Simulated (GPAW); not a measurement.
**Local fields in the sheet polarisability of AlAs (honeycomb monolayer)**

What do local fields do to the response of AlAs (honeycomb monolayer)?

Main program and level: GPAW 26.7.0; PBE and many-body steps on it, plane waves.

Most raw output is cut from this account.

## Step 1: The starting structure

The cell holds 2 atoms: 1 Al and 1 As. Its edges and angles: a = 4.063 Å, b = 4.063 Å, c = 11.400 Å, α = 90.0°, β = 90.0°, γ = 120.0°. Vacuum lies along c.

Coordinates:

```cif
data_structure
_symmetry_space_group_name_H-M 'P 1'
_symmetry_Int_Tables_number 1
_cell_length_a 4.0633
_cell_length_b 4.0633
_cell_length_c 11.4000
_cell_angle_alpha 90.000
_cell_angle_beta 90.000
_cell_angle_gamma 120.000
_cell_volume 163.00
loop_
_atom_site_label
_atom_site_type_symbol
_atom_site_fract_x
_atom_site_fract_y
_atom_site_fract_z
_atom_site_occupancy
Al1 Al 0.33333 0.66667 0.48029 1
As2 As 0.66667 0.33333 0.51972 1
```

The structure was relaxed with PBE. The runs that relaxed it are not among those shown.

## Step 2: Empty states on the mesh, 18×18×1 mesh, 216 bands

This step: GPAW 26.7.0; DFT, PBE, plane waves, PAW.

The sums over transitions need many empty states on a uniform mesh; this step solves for them.

Contents of run.py:

```python
import json
import numpy as np
from gpaw.mpi import world
from gpaw import GPAW

calc = GPAW('gs.gpw').fixed_density(kpts={'size': (18, 18, 1), 'gamma': True},
    nbands=252,
    convergence={'bands': 216},
    txt='nscf.txt')
calc.write('full.gpw', mode='all')
res = {}
kpts = calc.get_ibz_k_points()
res['kpts'] = kpts
res['eigenvalues'] = [calc.get_eigenvalues(kpt=k) for k in range(len(kpts))]
res['n_electrons'] = calc.get_number_of_electrons()

if world.rank == 0:
    with open('result.json', 'w') as f:
        json.dump(res, f, default=lambda x: x.tolist())
```

Started as:

```
$ mpirun -n 4 gpaw python run.py
```

It took 4.8 min on 4 MPI ranks of Arm Neoverse V1, shared host; peak memory 1.4 GiB; 19 min of CPU time.

Numbers from this step:

| Item | Value |
| --- | --- |
| gap | 1.676 eV |
| k of the valence top | 0.3333, 0.3333, 0 |
| k of the conduction bottom | 0, 0, 0 |
| least direct gap | 2.149 eV |
| k points computed | 37 |
| lowest point of the top converged band, above the valence top | 68.4700 eV |

On this mesh the gap is 1.676 eV.

## Step 3: RPA response

The response function is computed on a frequency grid, with local fields up to the given cutoff.

This step: linear response, RPA, on PBE, plane waves, PAW.

Contents of run.py:

```python
import json
import numpy as np
from gpaw.mpi import world
from gpaw.response.df import DielectricFunction

df = DielectricFunction('full.gpw',
    ecut=50,
    nbands=216,
    eta=0.2,
    frequencies={'type': 'nonlinear', 'domega0': 0.05, 'omega2': 10.0},
    intraband=False,
    truncation='2D',
    txt='df.txt')
res = {'optical': {}, 'eels': []}
for d in 'x':
    y0, y = df.get_polarizability(direction=d, xc='RPA', filename=None)
    res['optical'][d] = [y0.real, y0.imag, y.real, y.imag]
res['w'] = df.get_frequencies()
for q_c in [[0.0555555556, 0, 0], [0.2222222222, 0, 0], [0.5, 0, 0], [0.7777777778, 0, 0], [1.2222222222, 0, 0]]:
    res['eels'].append(df.get_eels_spectrum(q_c=q_c, xc='RPA', filename=None))

if world.rank == 0:
    with open('result.json', 'w') as f:
        json.dump(res, f, default=lambda x: x.tolist())
```

Started as:

```
$ mpirun -n 4 gpaw python run.py
```

The job ended after 90 s (4 MPI ranks; peak memory 2.5 GiB).

Numbers from this step:

```yaml
static_polarisability_of_the_sheet_a: 2.751
the_same_without_local_fields: 3.228
```

The static value is 2.75.

The Im polarisability of the sheet has structure finer than the step of the table below, so its rows give means over 2 eV, whole bins alone (the curve runs from 0 to 39.8 eV). Peaks (eV: height): xx, no local fields 2.4: 5.22, 4.0: 5.43; xx, local fields 2.6: 4.25, 4.0: 4.64.

RPA, broadening 0.2 eV. Table of Im polarisability of the sheet by photon energy; means over each step:

| photon energy (eV) | xx, no local fields (Å) | xx, local fields (Å) |
| --- | --- | --- |
| 2 | 2.31 | 1.86 |
| 4 | 3.99 | 3.42 |
| 6 | 1.92 | 1.78 |
| 8 | 0.618 | 0.655 |
| 10 | 0.244 | 0.281 |
| 12 | 0.133 | 0.142 |
| 14 | 0.0895 | 0.0922 |
| 16 | 0.0610 | 0.0690 |
| 18 | 0.0476 | 0.0598 |
| 20 | 0.0303 | 0.0432 |
| 22 | 0.0241 | 0.0379 |
| 24 | 0.0160 | 0.0371 |
| 26 | 0.0112 | 0.0333 |
| 28 | 0.00714 | 0.0219 |
| 30 | 0.00507 | 0.0119 |
| 32 | 0.00491 | 0.00977 |
| 34 | 0.00439 | 0.00907 |
| 36 | 0.00351 | 0.00634 |
| 38 | 0.00287 | 0.00450 |

## Step 4: RPA response, local-field cutoff (18×18×1 mesh, 216 bands, screening to 5 eV, broadening 0.2 eV)

run.py, as its differences from that of step 3:

```diff
@@ -6,3 +6,3 @@
 df = DielectricFunction('full.gpw',
-    ecut=50,
+    ecut=5,
     nbands=216,
@@ -18,3 +18,3 @@
 res['w'] = df.get_frequencies()
-for q_c in [[0.0555555556, 0, 0], [0.2222222222, 0, 0], [0.5, 0, 0], [0.7777777778, 0, 0], [1.2222222222, 0, 0]]:
+for q_c in [[0.5, 0, 0]]:
     res['eels'].append(df.get_eels_spectrum(q_c=q_c, xc='RPA', filename=None))
```

Started as:

```
$ mpirun -n 4 gpaw python run.py
```

Run time: 18 s. Hardware: 4 MPI ranks; peak memory 1.3 GiB; 71 s of CPU time.

Numbers from this step:

```yaml
static_polarisability_of_the_sheet_a: 3.228
the_same_without_local_fields: 3.228
```

The static value is 3.23.

## Step 5: RPA response, fewer bands (18×18×1 mesh, 9 bands, screening to 50 eV, broadening 0.2 eV)

run.py, as its differences from that of step 4:

```diff
@@ -6,4 +6,4 @@
 df = DielectricFunction('full.gpw',
-    ecut=5,
-    nbands=216,
+    ecut=50,
+    nbands=9,
     eta=0.2,
@@ -18,3 +18,3 @@
 res['w'] = df.get_frequencies()
-for q_c in [[0.5, 0, 0]]:
+for q_c in []:
     res['eels'].append(df.get_eels_spectrum(q_c=q_c, xc='RPA', filename=None))
```

Started as:

```
$ mpirun -n 4 gpaw python run.py
```

The job ended after 4.2 s (4 MPI ranks; peak memory 1.3 GiB; 17 s of CPU time).

This step gave:

```yaml
static_polarisability_of_the_sheet_a: 2.701
the_same_without_local_fields: 3.167
```

## Step 6: RPA response, scissors (18×18×1 mesh, 216 bands, screening to 50 eV, broadening 0.2 eV)

run.py, as its differences from that of step 5:

```diff
@@ -7,3 +7,3 @@
     ecut=50,
-    nbands=9,
+    nbands=216,
     eta=0.2,
@@ -12,2 +12,3 @@
     truncation='2D',
+    eshift=1.5,
     txt='df.txt')
```

Started as:

```
$ mpirun -n 4 gpaw python run.py
```

Wall time 12 s (4 MPI ranks); peak memory 2 GiB.

This step gave:

- static polarisability of the sheet (Å): 1.977
- the same without local fields: 2.262

The static value is 1.98.

## Step 7: RPA response, q off the mesh (18×18×1 mesh, 216 bands, screening to 30 eV, broadening 0.2 eV)

run.py, as its differences from that of step 6:

```diff
@@ -6,3 +6,3 @@
 df = DielectricFunction('full.gpw',
-    ecut=50,
+    ecut=30,
     nbands=216,
@@ -12,3 +12,2 @@
     truncation='2D',
-    eshift=1.5,
     txt='df.txt')
@@ -19,3 +18,3 @@
 res['w'] = df.get_frequencies()
-for q_c in []:
+for q_c in [[0.137, 0, 0]]:
     res['eels'].append(df.get_eels_spectrum(q_c=q_c, xc='RPA', filename=None))
```

Started as:

```
$ mpirun -n 4 gpaw python run.py
```

Run time: 20 s. Hardware: 4 MPI ranks; peak memory 1.4 GiB.

The run stopped with an error after 20 s.

The program's words: ValueError: Requested k-point is not on the grid. Please check that your q-points of interest are commensurate with the k-point grid.

The fault put into this input: q off the mesh.

## Step 8: The runs together

Times are wall times on 4 MPI ranks of Arm Neoverse V1, shared host, good to a factor of about two.

The polarisability of a sheet is α = (ε − 1) L / 4π, with L the height of the cell, and does not depend on L.

```csv
run,static polarisability (Å),without local fields,time
RPA response,2.75,3.23,90 s
"RPA response, local-field cutoff (18×18×1 mesh, 216 bands, screening to 5 eV, broadening 0.2 eV)",3.23,3.23,18 s
"RPA response, fewer bands (18×18×1 mesh, 9 bands, screening to 50 eV, broadening 0.2 eV)",2.70,3.17,4.2 s
"RPA response, scissors (18×18×1 mesh, 216 bands, screening to 50 eV, broadening 0.2 eV)",1.98,2.26,12 s
```

## Step 9: Outcome

```yaml
rpa_response: static polarisability (Å) 2.75
rpa_response_local_field_cutoff_18x18x1_mesh_216_bands_screening_to_5_ev_broadening_0p2_ev: static polarisability (Å) 3.23
rpa_response_fewer_bands_18x18x1_mesh_9_bands_screening_to_50_ev_broadening_0p2_ev: static polarisability (Å) 2.70
rpa_response_scissors_18x18x1_mesh_216_bands_screening_to_50_ev_broadening_0p2_ev: static polarisability (Å) 1.98
```

**Reading.** In the optical limit the electronic static polarisability (Å) is 2.75, against 3.23 without local fields. RPA response, local-field cutoff (18×18×1 mesh, 216 bands, screening to 5 eV, broadening 0.2 eV): static polarisability (Å) = 3.23. RPA response, fewer bands (18×18×1 mesh, 9 bands, screening to 50 eV, broadening 0.2 eV): static polarisability (Å) = 2.70. RPA response, scissors (18×18×1 mesh, 216 bands, screening to 50 eV, broadening 0.2 eV): static polarisability (Å) = 1.98. ε(0) converges slowly with a Γ-centred mesh, and this one is not shown settled. Unless a shift is named, the levels are those of the density functional, and only a kernel with a long-range part can bind an exciton.

[Paths, hosts, dates, memory and timing lines, banners, echoed tables and standing remarks are left out of the program output.]

[Logs are printed without paths, hosts, clocks, repeated set-up lines and the standing remarks that a program may print on its own settings, such as how far it seeks lower states.]

[Runs of the session that timed out or met a known fault of the program may be left out.]

[Hosts, paths, dates, database ids (printed as entryN), source tags and the programs' standing remarks are cut or masked in the printed files.]
